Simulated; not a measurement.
## 5-layer 1T-CaBr2 (AA) in a perpendicular field

What dipole does a perpendicular field induce in the 5-layer 1T-CaBr2 (AA), and does the gap follow? A positive field points along +c.

Method: plane-wave DFT, PBE-D3(BJ), built-in PAW.

### Step 1. The starting structure

The cell holds 15 atoms: 10 Br and 5 Ca. Its edges and angles: a = 4.270 Å, b = 4.270 Å, c = 86.820 Å, α = 90.0°, β = 90.0°, γ = 120.0°. Regions: layer 1: 1T-CaBr2, 3 atoms (2 Br and 1 Ca); layer 2: 1T-CaBr2, 3 atoms (2 Br and 1 Ca); layer 3: 1T-CaBr2, 3 atoms (2 Br and 1 Ca); layer 4: 1T-CaBr2, 3 atoms (2 Br and 1 Ca); layer 5: 1T-CaBr2, 3 atoms (2 Br and 1 Ca). Vacuum lies along c.

### Step 2. Relaxation

The starting cell is a guess, so the in-plane lattice and the atoms are relaxed first, with the slab cut off from its images along the normal.

Contents of input.yaml:

```yaml
crystal:
  lattice:
    - [4.27, 0.0, 0.0]
    - [-2.135, 3.6979284742, 0.0]
    - [0.0, 0.0, 86.8196252162]
  atoms:
    - { symbol: Br, position: [0.6666666667, 0.3333333333, 0.3392090202] }
    - { symbol: Ca, position: [0.0, 0.0, 0.3566240057] }
    - { symbol: Br, position: [0.3333333333, 0.6666666667, 0.3740389913] }
    - { symbol: Br, position: [0.6666666667, 0.3333333333, 0.4108970173] }
    - { symbol: Ca, position: [0.0, 0.0, 0.4283120029] }
    - { symbol: Br, position: [0.3333333333, 0.6666666667, 0.4457269885] }
    - { symbol: Br, position: [0.6666666667, 0.3333333333, 0.4825850144] }
    - { symbol: Ca, position: [0.0, 0.0, 0.5] }
    - { symbol: Br, position: [0.3333333333, 0.6666666667, 0.5174149856] }
    - { symbol: Br, position: [0.6666666667, 0.3333333333, 0.5542730115] }
    - { symbol: Ca, position: [0.0, 0.0, 0.5716879971] }
    - { symbol: Br, position: [0.3333333333, 0.6666666667, 0.5891029827] }
    - { symbol: Br, position: [0.6666666667, 0.3333333333, 0.6259610087] }
    - { symbol: Ca, position: [0.0, 0.0, 0.6433759943] }
    - { symbol: Br, position: [0.3333333333, 0.6666666667, 0.6607909798] }
  periodic: [true, true, false]
kpoints:
  mp_grid: { grid: [12, 12, 1] }
hamiltonian:
  xc: pbe
  dispersion: d3bj
scf:
  occupations: { method: fermi_dirac, width: 0.05 }
  convergence: { dr2_threshold: 1.0e-09 }
relax:
  f_tol: 0.004
  max_steps: 90
  cell: {}
output:
  write_potential: true
  write_density: true
  volumetric_format: npy
```

Command:

```console
dft run input.yaml --threads 4 --pin off --max-ram 16384MiB --backend cpu --events-out ev --progress --plain --runs-dir out
```

Numbers of over 12 decimals in the logs are rounded to 6 here.

The log of the run:

```text
Warning: relax.cell: scf.convergence.dr2_threshold = 1e-9 eV is looser than the 1.04318945089e-10 eV advised for a relaxation that steers and ends on the stress (1e-10 eV for each atom of the cell: 15, times the square of relax.cell.stress_2d_tol = 0.05 N/m over 37.9 Å (the atoms' height at the walk's start and 5 Å past either face), 1.319e-2 GPa, over a crystal's default 0.05). What an SCF threshold leaves in a stress goes as its square root, and in the free energy as the threshold itself, and one threshold admits the most on a small cell: [figures from the program's tests cut] Set scf.convergence.dr2_threshold to 1.04318945089e-10 eV or tighter. [rest of the remark cut]
Engine: dft, aarch64-unknown-linux-gnu
Pseudopotentials: kind: paw
Pseudopotential: Br, paw, valence charge 7, recommended cutoff 420 eV (normal), Br.paw
Pseudopotential: Ca, paw, valence charge 10, recommended cutoff 420 eV (normal), Ca.paw
Functional definition: PBE
  parameter kappa = 0.804
  parameter beta = 0.066725
  exchange = pbe_x(kappa = kappa, mu = beta*pi^2/3)
  correlation = pbe_c(beta = beta)
Crystal: 15 atoms, lattice volume = 1370.895 Å³
Basis set: ecut = 420 eV, 26685 PW (Γ), exchange–correlation on 60×60×1200 points (8 copies of the dense FFT grid, shifted against one another)
Bands: 75, of which v1, the nominal top of the filled ones, is band 60 counted from 1 (59 counted from 0)
Symmetry: 12 space group operations
Space group: P-3m1 (ITA 164), of the structure as read, at distance tolerance 1.1e-4 Å
k-points: 19 of 144
Non-local potential: Br, projectors of the file, l = 0: 2, l = 1: 2, l = 2: 2
Non-local potential: Ca, projectors of the file, l = 0: 3, l = 1: 2, l = 2: 2
PAW form: soft (Blöchl's): semilocal exchange-correlation on the pseudo side does not see the compensation charge
PAW one-centre angular grid: Br, 110 points (default); XC on 64 Gauss nodes
PAW one-centre angular grid: Ca, 110 points (default); XC on 64 Gauss nodes
Initial density: superposition of atomic densities (neutral atoms: chi_scale 0, normalization atom), corrected by the library's trained network
Initial wavefunctions: pseudopotential atomic-orbital guess
Functional: x = pbe(κ = 0.804, μ = 0.219515), c = pbe(β = 0.066725)
SCF iter   1: F=—  HF=-36950.333688 eV  |F-HF|=—  |Δ(HF+E_count)|=         —  Δρ=2.99e-4  dr2=2.68e-3  ethr=1.77e-3  ⟨swp⟩=24.4  Hψ=13538  notcnv=0  defer=11
preconditioner: auto → Resta (q_TF=auto, 1.818 Å⁻¹)  ε∞=1.8  [insulator: Δε(μ)=4.569 eV  Ē_g=9.830 eV  σ=0.050 eV  W_gap=1.00  n_scr=152 (ndim 8)  ℏωp=9.0 eV  f_vac=0.640  D(μ)=0.00/eV (n_scr^D=0)  ε∞_Penn≈1.8  vacuum switching on, ρ_ref=7.0e-3 e/Å³]
SCF iter   2: F=—  HF=-36950.340818 eV  |F-HF|=—  |Δ(HF+E_count)|=   7.13e-3  Δρ=1.67e-4  dr2=4.55e-4  ethr=2.23e-6  ⟨swp⟩=3.6  Hψ=4055  notcnv=0  defer=89
SCF iter   3: F=—  HF=-36950.341062 eV  |F-HF|=—  |Δ(HF+E_count)|=   2.44e-4  Δρ=7.44e-5  dr2=7.18e-5  ethr=3.79e-7  ⟨swp⟩=2.9  Hψ=2749  notcnv=0  defer=89
SCF iter   4: F=—  HF=-36950.341236 eV  |F-HF|=—  |Δ(HF+E_count)|=   1.74e-4  Δρ=1.67e-5  dr2=3.91e-6  ethr=5.98e-8  ⟨swp⟩=2.8  Hψ=2542  notcnv=0  defer=89
SCF iter   5: F=—  HF=-36950.340421 eV  |F-HF|=—  |Δ(HF+E_count)|=   8.15e-4  Δρ=5.32e-6  dr2=9.93e-7  ethr=3.26e-9  ⟨swp⟩=2.7  Hψ=2631  notcnv=0  defer=92
SCF iter   6: F=—  HF=-36950.340421 eV  |F-HF|=—  |Δ(HF+E_count)|=   2.83e-7  Δρ=1.82e-6  dr2=7.59e-8  ethr=8.28e-10  ⟨swp⟩=2.5  Hψ=2410  notcnv=0  defer=92
SCF iter   7: F=—  HF=-36950.340421 eV  |F-HF|=—  |Δ(HF+E_count)|=   9.12e-8  Δρ=4.93e-7  dr2=4.63e-9  ethr=6.33e-11  ⟨swp⟩=3.3  Hψ=2659  notcnv=0  defer=92
SCF iter   8: F=-36950.340421 eV  HF=-36950.340421 eV  |F-HF|=2.26e-10  |Δ(HF+E_count)|=   2.14e-8  Δρ=1.16e-7  dr2=2.66e-10  ethr=1.00e-12  ⟨swp⟩=10.5  Hψ=10379  notcnv=0
SCF 1 converged in 8 iterations: F = -36950.340421 eV  dr2 = 2.66e-10
  greatest PAW one-centre occupation: 0.995 electrons in one spin orbital (limit 2), on the Ca atom at site 13 (counted from 0), in its partial waves of l = 0
relax step   1: F+E_penalty+E_count = -36950.34042114 eV  Δ(F+E_penalty+E_count) = +0.000e0 eV  max|allowed force component| = 1.588e-1 eV/Å  Δτ_max = 0.0000 Å  P = -0.362 N/m  Ω = 1370.895 Å³  fix = [c, alpha, beta]  reactions: c -0.000 N/m  (8 SCF iters, accepted)
Crystal: 15 atoms, lattice volume = 1335.527 Å³
Basis set: ecut = 420 eV, 25929 PW (Γ), exchange–correlation on 60×60×1200 points (8 copies of the dense FFT grid, shifted against one another)
Initial density: handed on by an earlier stage of this run
Initial wavefunctions: those handed on with the density
iter 1 solved again at ethr=7.41e-5 eV; its pass at ethr=3.10e-3 eV (dr2=8.89e-2 eV) is discarded
SCF iter   1: F=—  HF=-36950.359760 eV  |F-HF|=—  |Δ(HF+E_count)|=         —  Δρ=1.82e-3  dr2=8.02e-2  ethr=7.41e-5  ⟨swp⟩=4.1  Hψ=10270  notcnv=0  defer=1
preconditioner: auto → Resta (q_TF=auto, 1.826 Å⁻¹)  ε∞=1.9  [insulator: Δε(μ)=4.427 eV  Ē_g=9.842 eV  σ=0.050 eV  W_gap=1.00  n_scr=152 (ndim 8)  ℏωp=9.1 eV  f_vac=0.639  D(μ)=0.00/eV (n_scr^D=0)  ε∞_Penn≈1.9  vacuum switching on, ρ_ref=7.0e-3 e/Å³]
SCF iter   2: F=—  HF=-36950.347712 eV  |F-HF|=—  |Δ(HF+E_count)|=   1.20e-2  Δρ=8.83e-4  dr2=9.50e-3  ethr=6.68e-5  ⟨swp⟩=3.6  Hψ=2442  notcnv=0  defer=6
SCF iter   3: F=—  HF=-36950.348694 eV  |F-HF|=—  |Δ(HF+E_count)|=   9.82e-4  Δρ=3.47e-4  dr2=1.85e-3  ethr=7.92e-6  ⟨swp⟩=2.5  Hψ=2591  notcnv=0  defer=20
SCF iter   4: F=—  HF=-36950.349168 eV  |F-HF|=—  |Δ(HF+E_count)|=   4.74e-4  Δρ=5.50e-5  dr2=5.90e-5  ethr=1.54e-6  ⟨swp⟩=2.3  Hψ=2425  notcnv=0  defer=20
SCF iter   5: F=—  HF=-36950.349181 eV  |F-HF|=—  |Δ(HF+E_count)|=   1.28e-5  Δρ=2.43e-5  dr2=1.47e-5  ethr=4.91e-8  ⟨swp⟩=2.8  Hψ=2822  notcnv=0  defer=20
SCF iter   6: F=—  HF=-36950.349179 eV  |F-HF|=—  |Δ(HF+E_count)|=   1.54e-6  Δρ=7.57e-6  dr2=1.09e-6  ethr=1.23e-8  ⟨swp⟩=2.4  Hψ=2192  notcnv=0  defer=20
SCF iter   7: F=—  HF=-36950.348364 eV  |F-HF|=—  |Δ(HF+E_count)|=   8.16e-4  Δρ=1.56e-6  dr2=5.27e-8  ethr=9.07e-10  ⟨swp⟩=3.1  Hψ=2827  notcnv=0  defer=20
SCF iter   8: F=—  HF=-36950.348364 eV  |F-HF|=—  |Δ(HF+E_count)|=   4.85e-8  Δρ=4.08e-7  dr2=6.04e-9  ethr=4.39e-11  ⟨swp⟩=2.8  Hψ=2720  notcnv=0  defer=20
SCF iter   9: F=-36950.348364 eV  HF=-36950.348364 eV  |F-HF|=5.24e-10  |Δ(HF+E_count)|=   1.99e-9  Δρ=1.12e-7  dr2=4.14e-10  ethr=1.00e-12  ⟨swp⟩=10.8  Hψ=10380  notcnv=0
SCF 2 converged in 9 iterations: F = -36950.348364 eV  dr2 = 4.14e-10
  greatest PAW one-centre occupation: 0.995 electrons in one spin orbital (limit 2), on the Ca atom at site 7 (counted from 0), in its partial waves of l = 0
[...]
relax step   5: F+E_penalty+E_count = -36950.39091379 eV  Δ(F+E_penalty+E_count) = -2.267e-4 eV  max|allowed force component| = 6.846e-3 eV/Å  Δτ_max = 0.0176 Å  P = +0.016 N/m  Ω = 1335.987 Å³  energy of the carried Pulay correction = +7.030e-4 eV  fix = [c, alpha, beta]  reactions: c +0.000 N/m  (7 SCF iters, accepted)
[...]
relax step   6: F+E_penalty+E_count = -36950.39104911 eV  Δ(F+E_penalty+E_count) = -1.353e-4 eV  max|allowed force component| = 3.590e-3 eV/Å  Δτ_max = 0.0139 Å  P = +0.033 N/m  Ω = 1335.025 Å³  energy of the carried Pulay correction = +7.226e-4 eV  fix = [c, alpha, beta]  reactions: c +0.000 N/m  (7 SCF iters, accepted)
[...]
relax step   7: F+E_penalty+E_count = -36950.39114470 eV  Δ(F+E_penalty+E_count) = -9.559e-5 eV  max|allowed force component| = 1.279e-3 eV/Å  Δτ_max = 0.0221 Å  P = +0.010 N/m  Ω = 1334.675 Å³  energy of the carried Pulay correction = +7.298e-4 eV  fix = [c, alpha, beta]  reactions: c +0.000 N/m  (7 SCF iters, accepted)
[...]
relax step   8: F+E_penalty+E_count = -36950.39115113 eV  Δ(F+E_penalty+E_count) = -6.428e-6 eV  max|allowed force component| = 9.878e-4 eV/Å  Δτ_max = 0.0042 Å  P = +0.001 N/m  Ω = 1334.674 Å³  energy of the carried Pulay correction = +7.298e-4 eV  fix = [c, alpha, beta]  reactions: c +0.000 N/m  (6 SCF iters, accepted)
Initial wavefunctions: pseudopotential atomic-orbital guess (no wavefunctions were taken with the density)
iter 1 solved again at ethr=5.37e-7 eV; its pass at ethr=3.10e-3 eV (dr2=6.45e-4 eV) is discarded
SCF iter   1: F=—  HF=-36950.391171 eV  |F-HF|=—  |Δ(HF+E_count)|=         —  Δρ=1.21e-5  dr2=2.62e-7  ethr=5.37e-7  ⟨swp⟩=8.4  Hψ=19648  notcnv=0  defer=8
eigensolver tolerance schedule: the retry pair's looser diagonalisation over-reported the residual by 2460.14 of it (diagonalisation noise at 0.74 of the residual, at the tolerance the schedule requests for it); recorded, not acted on — ethr = c·dr2/N_el stays at c = 1.0e-1
preconditioner: auto → Resta (q_TF=auto, 1.826 Å⁻¹)  ε∞=1.9  [insulator: Δε(μ)=4.499 eV  Ē_g=9.842 eV  σ=0.050 eV  W_gap=1.00  n_scr=152 (ndim 8)  ℏωp=9.1 eV  f_vac=0.636  D(μ)=0.00/eV (n_scr^D=0)  ε∞_Penn≈1.9  vacuum switching on, ρ_ref=7.0e-3 e/Å³]
SCF iter   2: F=—  HF=-36950.390375 eV  |F-HF|=—  |Δ(HF+E_count)|=   7.96e-4  Δρ=5.84e-6  dr2=5.80e-8  ethr=2.18e-10  ⟨swp⟩=4.6  Hψ=4877  notcnv=0  defer=8
SCF iter   3: F=—  HF=-36950.390375 eV  |F-HF|=—  |Δ(HF+E_count)|=   1.93e-7  Δρ=9.13e-7  dr2=4.06e-9  ethr=4.83e-11  ⟨swp⟩=2.0  Hψ=2531  notcnv=0  defer=8
SCF iter   4: F=-36950.390375 eV  HF=-36950.390375 eV  |F-HF|=3.06e-10  |Δ(HF+E_count)|=   1.59e-9  Δρ=2.82e-7  dr2=4.17e-10  ethr=1.00e-12  ⟨swp⟩=23.8  Hψ=13573  notcnv=0
SCF 9 converged in 4 iterations: F = -36950.390375 eV  dr2 = 4.17e-10
relax step   9: F+E_penalty+E_count = -36950.39037531 eV  Δ(F+E_penalty+E_count) = +7.758e-4 eV  max|allowed force component| = 9.807e-4 eV/Å  Δτ_max = 0.0000 Å  P = +0.004 N/m  Ω = 1334.674 Å³  fix = [c, alpha, beta]  reactions: c +0.000 N/m  stress off target by 4.33e-3 N/m on what of the cell is left free  SCF on the basis re-selected at this cell (its energy is not comparable with the rows above)  (4 SCF iters)
basis re-selected at this cell: Δ(F+E_penalty+E_count) = +7.758e-4 eV, ΔP = +0.003 N/m vs the last step (what re-selecting the basis moved, of the pressure what is left beyond the Pulay correction that the steps carried, after the strain that the cell walked since its last selection, with what the two solves' SCF thresholds leave and, on support functions, any second-order correction that the steps lacked; it is no m [...]
WARN: The output density's exchange-correlation potential varies sharply where the density is thin. Do not read a vacuum level from v_tot or v_xc, or from such a field of the output density. On a cell that repeats whose density bears no net charge and no dipole along the vacuum's axis use v_es (v_loc + v_h of the components); under efield.dipole_correction with no amplitude use v_es + v_field, which holds any externa [...]
SCF converged after 4 iterations
Free energy (F): -36950.390375 eV
Harris-Foulkes:  -36950.390375 eV  (|F-HF|=3.06e-10)
Internal energy: -36950.390375 eV  (E = F + TS)
E sigma→0 (E₀):  -36950.390375 eV
Fermi energy:    -5.007603 eV
--- Per-component energies (eV) ---
  E_band       = -2194.568110
  E_kinetic    = 2729.369847
  E_local      = -972573.140604  (includes V_loc(G=0)·N_el)
  E_nonlocal   = 1021.140162
  E_hartree    = 484483.114946
  E_xc         = -3337.750222
  E_vxc        = -1899.761132  (∫ρ·V_xc dr)
  E_paw        = -26757.912999  (= ΣΔE_a)
  E_vpaw       = -438.409289  (= ΣTr[D̂ρ^β])
  E_aug_tail   = -0.000031  (compensation charges beyond the density's cutoff)
  E_ewald      = 477488.233225
  E_disp       = -3.444699  (pairwise vdW)
  E_smearing   = -0.000000  (= −TS)
  E_closure    = -0.000000  (closes the sum)
  Σ components = -36950.390375   (vs F -36950.390375, Δ=0.00e0)
--- Forces (eV/Å), atoms counted from 1 ---
  atom   1  Br     0.00000000     0.00000000     0.00009223
  atom   2  Ca     0.00000000    -0.00000000    -0.00076171
  atom   3  Br    -0.00000000    -0.00000000     0.00038369
  atom   4  Br     0.00000000     0.00000000    -0.00045541
  atom   5  Ca     0.00000000     0.00000000     0.00087511
  atom   6  Br    -0.00000000    -0.00000000    -0.00007249
  atom   7  Br     0.00000000     0.00000000     0.00098071
  atom   8  Ca     0.00000000     0.00000000     0.00000000
  atom   9  Br    -0.00000000    -0.00000000    -0.00098071
  atom  10  Br    -0.00000000     0.00000000     0.00007249
  atom  11  Ca    -0.00000000    -0.00000000    -0.00087511
  atom  12  Br     0.00000000    -0.00000000     0.00045541
  atom  13  Br    -0.00000000     0.00000000    -0.00038369
  atom  14  Ca     0.00000000     0.00000000     0.00076171
  atom  15  Br     0.00000000    -0.00000000    -0.00009223
  max |Σ_I F_I| component: 1.85e-17 eV/Å
--- 2D stress c σ (N/m, compression-positive) ---
        0.004326       0.000000       0.000000
       -0.000000       0.004326       0.000000
        0.000000       0.000000       0.000000
  P = ½ c Tr σ = 0.0043 N/m
--- Band table (eV; the first three rows and the last of 19) ---
  k-point 0: bands = [... 56 lower, -7.5619, -7.5619, -7.4432, -7.2525, -2.4598, -2.3226, -2.1321, -1.9810, ... 11 higher]
  k-point 1: bands = [... 56 lower, -7.5933, -7.5640, -7.4009, -7.2673, -2.2463, -2.1410, -2.0293, -1.9783, ... 11 higher]
  k-point 2: bands = [... 56 lower, -7.6728, -7.5406, -7.4281, -7.3485, -2.2150, -2.1841, -2.1419, -2.0986, ... 11 higher]
  k-point 18: bands = [... 56 lower, -7.9980, -7.9980, -7.9254, -7.9254, -1.7063, -1.6417, -1.5560, -1.4734, ... 11 higher]
--- Relaxed structure (8 steps of the walk, 8 accepted, 1 SCFs on fresh bases) ---
  F+E_penalty+E_count = -36950.39037531 eV   max|allowed force component| = 9.807e-4 eV/Å   (the final SCF, on the basis selected at the relaxed cell)
  cell:  # Å, volume = 1334.6741 Å³
    - [4.213212, 0.0, 0.0]
    - [-2.106606, 3.648749, 0.0]
    - [0.0, 0.0, 86.8196252162]
  atoms:
    - { symbol: Br, position: [0.666667, 0.333333, 0.337861] }
    - { symbol: Ca, position: [0, 0, 0.356047] }
    - { symbol: Br, position: [0.333333, 0.666667, 0.374148] }
    - { symbol: Br, position: [0.666667, 0.333333, 0.410002] }
    - { symbol: Ca, position: [0, 0, 0.428078] }
    - { symbol: Br, position: [0.333333, 0.666667, 0.446155] }
    - { symbol: Br, position: [0.666667, 0.333333, 0.481922] }
    - { symbol: Ca, position: [0, 0, 0.5] }
    - { symbol: Br, position: [0.333333, 0.666667, 0.518078] }
    - { symbol: Br, position: [0.666667, 0.333333, 0.553845] }
    - { symbol: Ca, position: [0, 0, 0.571922] }
    - { symbol: Br, position: [0.333333, 0.666667, 0.589998] }
    - { symbol: Br, position: [0.666667, 0.333333, 0.625852] }
    - { symbol: Ca, position: [0, 0, 0.643953] }
    - { symbol: Br, position: [0.333333, 0.666667, 0.662139] }
```

It took 5.2 min on 4 threads of Arm Neoverse V1, shared host; peak memory 3.4 GiB; 21 min of CPU time.

Relaxation path:

| step | energy less that of the first step (eV) | largest force component (eV/Å) | volume (Å³) |
| --- | --- | --- | --- |
| 1 | 0.0000 | 0.1588 | 1370.90 |
| 2 | -0.0079 | 0.2232 | 1335.53 |
| 3 | -0.0455 | 0.0430 | 1346.19 |
| 4 | -0.0503 | 0.0040 | 1336.34 |
| 5 | -0.0505 | 0.0068 | 1335.99 |
| 6 | -0.0506 | 0.0036 | 1335.03 |
| 7 | -0.0507 | 0.0013 | 1334.68 |
| 8 | -0.0507 | 0.0010 | 1334.67 |
| 9* | -0.0500 | 0.0010 | 1334.67 |

Relaxation steps marked * repeat the geometry before them on a plane-wave basis chosen anew for their cell, so energy and pressure can jump there.

Forces are held to the 12 operations that the run works with; a distortion that breaks them can't arise in this run.

| cell as run | before | after | change |
| --- | --- | --- | --- |
| a (Å) | 4.270 | 4.213 | -1.3 % |
| b (Å) | 4.270 | 4.213 | -1.3 % |

The atoms that moved most (Å, along periodic axes as changes of fractional coordinates times the final cell, across vacuum about the mean position):

| atom | dx | dy | dz | length |
| --- | --- | --- | --- | --- |
| Br1 | 0.000 | 0.000 | -0.117 | 0.117 |
| Br15 | 0.000 | 0.000 | 0.117 | 0.117 |
| Br12 | 0.000 | 0.000 | 0.078 | 0.078 |
| Br4 | 0.000 | 0.000 | -0.078 | 0.078 |
| Br9 | 0.000 | 0.000 | 0.058 | 0.058 |
| Br7 | 0.000 | 0.000 | -0.058 | 0.058 |
| Ca14 | 0.000 | 0.000 | 0.050 | 0.050 |
| Ca2 | 0.000 | 0.000 | -0.050 | 0.050 |

Numbers from this step:

| Property | Result |
| --- | --- |
| gap on the k-mesh | 4.499 eV |

The lattice constant a goes from 4.270 to 4.213 Å.

(Part 1 of 3 ends here.)

[Logs are printed without paths, hosts, clocks, repeated set-up lines and the standing remarks that a program may print on its own settings, such as how far it seeks lower states.]

[Hosts, paths, dates, database ids (printed as entryN), source tags and the programs' standing remarks are cut or masked in the printed files.]

[Maps of the electrostatic potential energy from the program leave out the sawtooth potential of an applied field or a dipole correction, so their vacuum need not be flat; planar profiles and work functions include it.]
